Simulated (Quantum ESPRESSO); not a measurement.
# Zn4SeS3 (ordered alloy, x = 0.25, cubic ordering, run in its primitive cell, cell built by hand): band edges, effective masses and transport, part 3 of 6

Aim: where do the bands of Zn4SeS3 (ordered alloy, x = 0.25, cubic ordering, run in its primitive cell, cell built by hand) have their extrema, how heavy are electrons and holes, and what Seebeck coefficient follows?

Quantum ESPRESSO 7.5; DFT PBEsol, scalar-relativistic, plane waves, GBRV ultrasoft pseudopotentials.

So far, gap on the ground-state mesh (eV): step 2 (a first look on a coarse mesh) 1.75; step 3 (relaxing cell and atoms, occupations fixed, SCF threshold …) 1.80. The relaxed cell has a = 5.420 Å (conventional setting).

The structure was built from a prototype and need not be the compound's stable phase.

## Step 4: Ground state

The self-consistent density of the unstrained cell, on which its band runs build.

File scf.in:

```
 &control
    calculation='scf',
    prefix='x',
    outdir='./tmp',
    pseudo_dir='./pseudo',
    tprnfor=.true.,
    tstress=.true.,
 /
 &system
    ibrav=0,
    nat=8,
    ntyp=3,
    ecutwfc=45.0,
    ecutrho=270.0,
    occupations='fixed',
    nbnd=54,
 /
 &electrons
    conv_thr=1.0d-12,
    mixing_beta=0.7,
    electron_maxstep=100,
 /
ATOMIC_SPECIES
 Se     78.9710  Se.upf
 S      32.0600  S.upf
 Zn     65.3800  Zn.upf
CELL_PARAMETERS angstrom
     5.419668056    0.000000000    0.000000000
     0.000000000    5.419668056    0.000000000
     0.000000000    0.000000000    5.419668056
ATOMIC_POSITIONS crystal
 Se     0.000000000   0.000000000   0.000000000
 S      0.000000000   0.500000000   0.500000000
 S      0.500000000   0.000000000   0.500000000
 S      0.500000000   0.500000000   0.000000000
 Zn     0.256587830   0.256587830   0.256587830
 Zn     0.256587830   0.743412170   0.743412170
 Zn     0.743412170   0.256587830   0.743412170
 Zn     0.743412170   0.743412170   0.256587830
K_POINTS automatic
 4 4 4 0 0 0
```

On the command line:

```console
$ OMP_NUM_THREADS=1 mpirun -n 4 pw.x -nk 4 -in scf.in > scf.out
```

The log of the run:

```text
[banner, memory and clock lines left out]
Program PWSCF v.7.5

     Message from routine setup:
     using ibrav=0 with symmetry is DISCOURAGED, use correct ibrav instead

     G-vector sticks info

     bravais-lattice index     =            0
     lattice parameter (alat)  =      10.2417  a.u.
     unit-cell volume          =    1074.2730 (a.u.)^3
     number of atoms/cell      =            8
     number of atomic types    =            3
     number of electrons       =       104.00
     number of Kohn-Sham states=           54
     kinetic-energy cutoff     =      45.0000  Ry
     charge density cutoff     =     270.0000  Ry
     scf convergence threshold =      1.0E-12
     mixing beta               =       0.7000
     number of iterations used =            8  plain     mixing
     Exchange-correlation= SLA  PW   PSX  PSC
                           (   1   4  10   8   0   0   0)

     celldm(1)=  10.241688  celldm(2)=   0.000000  celldm(3)=   0.000000
     celldm(4)=   0.000000  celldm(5)=   0.000000  celldm(6)=   0.000000

     crystal axes: (cart. coord. in units of alat)
               a(1) = (   1.000000   0.000000   0.000000 )
               a(2) = (   0.000000   1.000000   0.000000 )
               a(3) = (   0.000000   0.000000   1.000000 )

     reciprocal axes: (cart. coord. in units 2 pi/alat)
               b(1) = (  1.000000  0.000000  0.000000 )
               b(2) = (  0.000000  1.000000  0.000000 )
               b(3) = (  0.000000  0.000000  1.000000 )

     PseudoPot. # 1 for Se read from file:
     ./pseudo/Se.upf
     Pseudo is Ultrasoft + core correction, Zval =  6.0
     Using radial grid of  877 points,  6 beta functions with:
                l(1) =   0
                l(2) =   0
                l(3) =   1
                l(4) =   1
                l(5) =   2
                l(6) =   2
     Q(r) pseudized with  8 coefficients,  rinner =    1.300   1.300   1.300
                                                       1.300   1.300

     PseudoPot. # 2 for S  read from file:
     ./pseudo/S.upf
     Pseudo is Ultrasoft + core correction, Zval =  6.0
     Using radial grid of  907 points,  6 beta functions with:
                l(1) =   0
                l(2) =   0
                l(3) =   1
                l(4) =   1
                l(5) =   2
                l(6) =   2
     Q(r) pseudized with  8 coefficients,  rinner =    1.300   1.300   1.300
                                                       1.300   1.300

     PseudoPot. # 3 for Zn read from file:
     ./pseudo/Zn.upf
     Pseudo is Ultrasoft, Zval = 20.0
     Using radial grid of  943 points,  6 beta functions with:
                l(1) =   0
                l(2) =   0
                l(3) =   1
                l(4) =   1
                l(5) =   2
                l(6) =   2
     Q(r) pseudized with  8 coefficients,  rinner =    1.100   1.100   1.100
                                                       1.100   1.100

     atomic species   valence    mass     pseudopotential
     Se                6.00    78.97100     Se( 1.00)
     S                 6.00    32.06000     S ( 1.00)
     Zn               20.00    65.38000     Zn( 1.00)

     24 Sym. Ops. (no inversion) found

   Cartesian axes

     site n.     atom                  positions (alat units)
         1        Se     tau(   1) = (   0.0000000   0.0000000   0.0000000  )
         2        S      tau(   2) = (   0.0000000   0.5000000   0.5000000  )
         3        S      tau(   3) = (   0.5000000   0.0000000   0.5000000  )
         4        S      tau(   4) = (   0.5000000   0.5000000   0.0000000  )
         5        Zn     tau(   5) = (   0.2565878   0.2565878   0.2565878  )
         6        Zn     tau(   6) = (   0.2565878   0.7434122   0.7434122  )
         7        Zn     tau(   7) = (   0.7434122   0.2565878   0.7434122  )
         8        Zn     tau(   8) = (   0.7434122   0.7434122   0.2565878  )

     number of k points=    10
                       cart. coord. in units 2pi/alat
        k(    1) = (   0.0000000   0.0000000   0.0000000), wk =   0.0312500
        k(    2) = (   0.0000000   0.0000000   0.2500000), wk =   0.1875000
        k(    3) = (   0.0000000   0.0000000  -0.5000000), wk =   0.0937500
        k(    4) = (   0.0000000   0.2500000   0.2500000), wk =   0.3750000
        k(    5) = (   0.0000000   0.2500000  -0.5000000), wk =   0.3750000
        k(    6) = (   0.0000000  -0.5000000  -0.5000000), wk =   0.0937500
        k(    7) = (   0.2500000   0.2500000   0.2500000), wk =   0.2500000
        k(    8) = (   0.2500000   0.2500000  -0.5000000), wk =   0.3750000
        k(    9) = (   0.2500000  -0.5000000  -0.5000000), wk =   0.1875000
        k(   10) = (  -0.5000000  -0.5000000  -0.5000000), wk =   0.0312500

     Dense  grid:    80581 G-vectors     FFT dimensions: (  54,  54,  54)

     Smooth grid:    43819 G-vectors     FFT dimensions: (  45,  45,  45)

     Initial potential from superposition of free atoms

     starting charge     103.9993, renormalised to     104.0000
     Starting wfcs are   68 randomized atomic wfcs

     per-process dynamical memory:    72.1 Mb

     Self-consistent Calculation

     iteration #  1     ecut=    45.00 Ry     beta= 0.70
     Davidson diagonalization with overlap
     ethr =  1.00E-02,  avg # of iterations =  2.4

     Threshold (ethr) on eigenvalues was too large:
     Diagonalizing with lowered threshold

     Davidson diagonalization with overlap
     ethr =  3.53E-04,  avg # of iterations =  2.5

     total energy              =   -1960.59361284 Ry
     estimated scf accuracy    <       0.36894010 Ry

     iteration #  2     ecut=    45.00 Ry     beta= 0.70
     Davidson diagonalization with overlap
     ethr =  3.55E-04,  avg # of iterations =  3.2

     total energy              =   -1960.68080836 Ry
     estimated scf accuracy    <       0.33090605 Ry

     iteration #  3     ecut=    45.00 Ry     beta= 0.70
     Davidson diagonalization with overlap
     ethr =  3.18E-04,  avg # of iterations =  2.0

     total energy              =   -1960.75076472 Ry
     estimated scf accuracy    <       0.00911070 Ry

     iteration #  4     ecut=    45.00 Ry     beta= 0.70
     Davidson diagonalization with overlap
     ethr =  8.76E-06,  avg # of iterations =  7.2

     total energy              =   -1960.75340722 Ry
     estimated scf accuracy    <       0.00082367 Ry

     iteration #  5     ecut=    45.00 Ry     beta= 0.70
     Davidson diagonalization with overlap
     ethr =  7.92E-07,  avg # of iterations =  3.9

     total energy              =   -1960.75351406 Ry
     estimated scf accuracy    <       0.00009861 Ry

     iteration #  6     ecut=    45.00 Ry     beta= 0.70
     Davidson diagonalization with overlap
     ethr =  9.48E-08,  avg # of iterations =  4.4

     total energy              =   -1960.75353845 Ry
     estimated scf accuracy    <       0.00000878 Ry

     iteration #  7     ecut=    45.00 Ry     beta= 0.70
     Davidson diagonalization with overlap
     ethr =  8.44E-09,  avg # of iterations =  5.3

     total energy              =   -1960.75354232 Ry
     estimated scf accuracy    <       0.00000046 Ry

     iteration #  8     ecut=    45.00 Ry     beta= 0.70
     Davidson diagonalization with overlap
     ethr =  4.41E-10,  avg # of iterations =  5.6

     total energy              =   -1960.75354271 Ry
     estimated scf accuracy    <       0.00000018 Ry

     iteration #  9     ecut=    45.00 Ry     beta= 0.70
     Davidson diagonalization with overlap
     ethr =  1.71E-10,  avg # of iterations =  2.0

     total energy              =   -1960.75354272 Ry
     estimated scf accuracy    <       0.00000002 Ry

     iteration # 10     ecut=    45.00 Ry     beta= 0.70
     Davidson diagonalization with overlap
     ethr =  2.30E-11,  avg # of iterations =  3.9

     total energy              =   -1960.75354273 Ry
     estimated scf accuracy    <          2.5E-09 Ry

     iteration # 11     ecut=    45.00 Ry     beta= 0.70
     Davidson diagonalization with overlap
     ethr =  2.43E-12,  avg # of iterations =  4.2

     total energy              =   -1960.75354273 Ry
     estimated scf accuracy    <          7.7E-10 Ry

     iteration # 12     ecut=    45.00 Ry     beta= 0.70
     Davidson diagonalization with overlap
     ethr =  7.41E-13,  avg # of iterations =  2.9

     total energy              =   -1960.75354273 Ry
     estimated scf accuracy    <          1.3E-10 Ry

     iteration # 13     ecut=    45.00 Ry     beta= 0.70
     Davidson diagonalization with overlap
     ethr =  1.27E-13,  avg # of iterations =  4.0

     total energy              =   -1960.75354273 Ry
     estimated scf accuracy    <          1.0E-11 Ry

     iteration # 14     ecut=    45.00 Ry     beta= 0.70
     Davidson diagonalization with overlap
     ethr =  1.00E-13,  avg # of iterations =  1.0

     total energy              =   -1960.75354273 Ry
     estimated scf accuracy    <          4.1E-12 Ry

     iteration # 15     ecut=    45.00 Ry     beta= 0.70
     Davidson diagonalization with overlap
     ethr =  1.00E-13,  avg # of iterations =  1.0

     End of self-consistent calculation

          k = 0.0000 0.0000 0.0000 (  5449 PWs)   bands (ev):

  -117.8145-117.8145-117.8145-117.8145 -72.1522 -72.1520 -72.1520 -72.1520
   -72.1390 -72.1390 -72.1388 -72.1388 -72.1388 -72.1388 -72.1388 -72.1388
    -6.4514  -5.1796  -5.1796  -5.1340   0.3427   0.3427   0.3427   0.3976
     0.3976   0.3976   0.7276   0.7276   0.7276   0.7483   0.7483   0.7483
     0.8906   0.8906   0.9653   0.9653   0.9653   1.0735   1.1213   1.1213
     2.1568   2.1568   2.1568   4.4785   4.4785   4.4785   4.6822   4.6822
     4.6822   6.9550   6.9550   6.9550   8.7545   9.8016

          k = 0.0000 0.0000 0.2500 (  5490 PWs)   bands (ev):

  -117.8145-117.8145-117.8145-117.8145 -72.1522 -72.1521 -72.1521 -72.1521
   -72.1390 -72.1390 -72.1389 -72.1389 -72.1389 -72.1389 -72.1388 -72.1388
    -6.2910  -5.3890  -5.1765  -5.1445   0.3316   0.3746   0.4190   0.4190
     0.4389   0.4389   0.6728   0.6728   0.6900   0.7155   0.7586   0.7586
     0.8725   0.9011   0.9245   0.9374   0.9374   0.9549   1.1933   1.2086
     2.1476   2.1476   2.8503   4.2129   4.2816   4.2816   4.3493   4.8757
     4.8757   5.7929   6.5178   6.5178   9.9448  10.3427

          k = 0.0000 0.0000-0.5000 (  5478 PWs)   bands (ev):

  -117.8145-117.8145-117.8145-117.8145 -72.1522 -72.1521 -72.1521 -72.1520
   -72.1390 -72.1390 -72.1389 -72.1389 -72.1389 -72.1388 -72.1388 -72.1388
    -5.8728  -5.8673  -5.1734  -5.1422   0.3260   0.3434   0.5038   0.5038
     0.5272   0.5272   0.5605   0.5605   0.6623   0.6905   0.8344   0.8344
     0.8386   0.8531   0.8531   0.8627   0.9211   0.9350   1.2927   1.2944
     2.1359   2.1359   3.9012   3.9679   4.0321   4.0321   4.2154   4.3656
     5.4418   5.4418   5.8034   5.8034  10.9640  11.2932

          k = 0.0000 0.2500 0.2500 (  5441 PWs)   bands (ev):

  -117.8145-117.8145-117.8145-117.8145 -72.1522 -72.1520 -72.1520 -72.1520
   -72.1389 -72.1389 -72.1389 -72.1389 -72.1388 -72.1388 -72.1388 -72.1388
[...]
5.0156   5.0621   6.0393   6.7421  10.3698  10.7990

          k = 0.0000 0.2500-0.5000 (  5460 PWs)   bands (ev):

  -117.8145-117.8145-117.8145-117.8145 -72.1522 -72.1521 -72.1521 -72.1520
[...]
5.0782   5.2564   5.9146   6.0910  11.4143  11.4827

          k = 0.0000-0.5000-0.5000 (  5472 PWs)   bands (ev):

  -117.8145-117.8145-117.8145-117.8145 -72.1522 -72.1521 -72.1521 -72.1520
[...]
5.7186   5.8582   6.1554   6.1554  11.4375  11.4376

          k = 0.2500 0.2500 0.2500 (  5479 PWs)   bands (ev):

  -117.8145-117.8145-117.8145-117.8145 -72.1522 -72.1521 -72.1521 -72.1520
[...]
5.2678   5.2678   6.4716   6.4716  10.1325  10.9262

          k = 0.2500 0.2500-0.5000 (  5512 PWs)   bands (ev):

  -117.8145-117.8145-117.8145-117.8145 -72.1523 -72.1521 -72.1521 -72.1521
[...]
5.6281   5.7227   5.8361   6.0271  10.7126  10.8548

          k = 0.2500-0.5000-0.5000 (  5512 PWs)   bands (ev):

  -117.8145-117.8145-117.8145-117.8145 -72.1523 -72.1521 -72.1521 -72.1521
[...]
0.5238   0.5404   0.5538   0.5538   0.7242   0.7775   0.7952   0.7952
     0.8956   0.8956   0.9008   0.9047   0.9427   0.9522   0.9739   0.9739
     1.9122   2.0930   2.0930   2.0985   4.9985   5.1734   5.1734   5.4559
     5.7427   5.8709   6.1947   6.1947  10.6951  10.7140

          k =-0.5000-0.5000-0.5000 (  5520 PWs)   bands (ev):

  -117.8145-117.8145-117.8145-117.8145 -72.1522 -72.1521 -72.1521 -72.1521
   -72.1390 -72.1390 -72.1390 -72.1389 -72.1389 -72.1389 -72.1389 -72.1389
    -5.4982  -5.4982  -5.4982  -5.4633   0.4725   0.4725   0.5015   0.5015
     0.5015   0.5399   0.5399   0.5399   0.9177   0.9177   0.9177   0.9214
     0.9214   0.9221   0.9221   0.9221   1.0559   1.0994   1.0994   1.0994
     1.1964   1.4743   1.4743   1.4743   5.7678   5.7678   5.8832   5.8832
     5.8832   6.3061   6.3061   6.3061   9.9061   9.9062

     highest occupied, lowest unoccupied level (ev):     6.9550    8.7545

!    total energy              =   -1960.75354273 Ry
     estimated scf accuracy    <          4.8E-13 Ry

     The total energy is the sum of the following terms:
     one-electron contribution =   -1822.38501920 Ry
     hartree contribution      =     938.39617821 Ry
     xc contribution           =    -221.65339401 Ry
     ewald contribution        =    -855.11130774 Ry

     convergence has been achieved in  15 iterations

     Forces acting on atoms (cartesian axes, Ry/au):

     atom    1 type  1   force =     0.00000000    0.00000000    0.00000000
     atom    2 type  2   force =     0.00000000    0.00000000    0.00000000
     atom    3 type  2   force =     0.00000000    0.00000000    0.00000000
     atom    4 type  2   force =     0.00000000    0.00000000    0.00000000
     atom    5 type  3   force =     0.00000152    0.00000152    0.00000152
     atom    6 type  3   force =     0.00000152   -0.00000152   -0.00000152
     atom    7 type  3   force =    -0.00000152    0.00000152   -0.00000152
     atom    8 type  3   force =    -0.00000152   -0.00000152    0.00000152

     Total force =     0.000005     Total SCF correction =     0.000001
     SCF correction compared to forces is large: reduce conv_thr to get better values

     Computing stress (Cartesian axis) and pressure

          total   stress  (Ry/bohr**3)                   (kbar)     P=        0.41
   0.00000277   0.00000000   0.00000000            0.41        0.00        0.00
   0.00000000   0.00000277   0.00000000            0.00        0.41        0.00
   0.00000000   0.00000000   0.00000277            0.00        0.00        0.41

     XML data file, charge density, pseudopotentials, collected wavefunctions
```

Run time: 48 s. Hardware: 4 MPI ranks of Arm Neoverse V1, shared host; peak memory 0.18 GiB.

This step gave:

```
pressure : 0.04100 GPa
```

At this level the gap is 1.80 eV on the k-mesh of the self-consistent run, which can miss the band edges.

(Part 3 of 6 ends here.)

[Launcher and loader lines and one remark on files are left out of these logs.]

[Logs are printed without paths, hosts, clocks, repeated set-up lines and the standing remarks that a program may print on its own settings, such as how far it seeks lower states.]

[Hosts, paths, dates, database ids (printed as entryN), source tags and the programs' standing remarks are cut or masked in the printed files.]
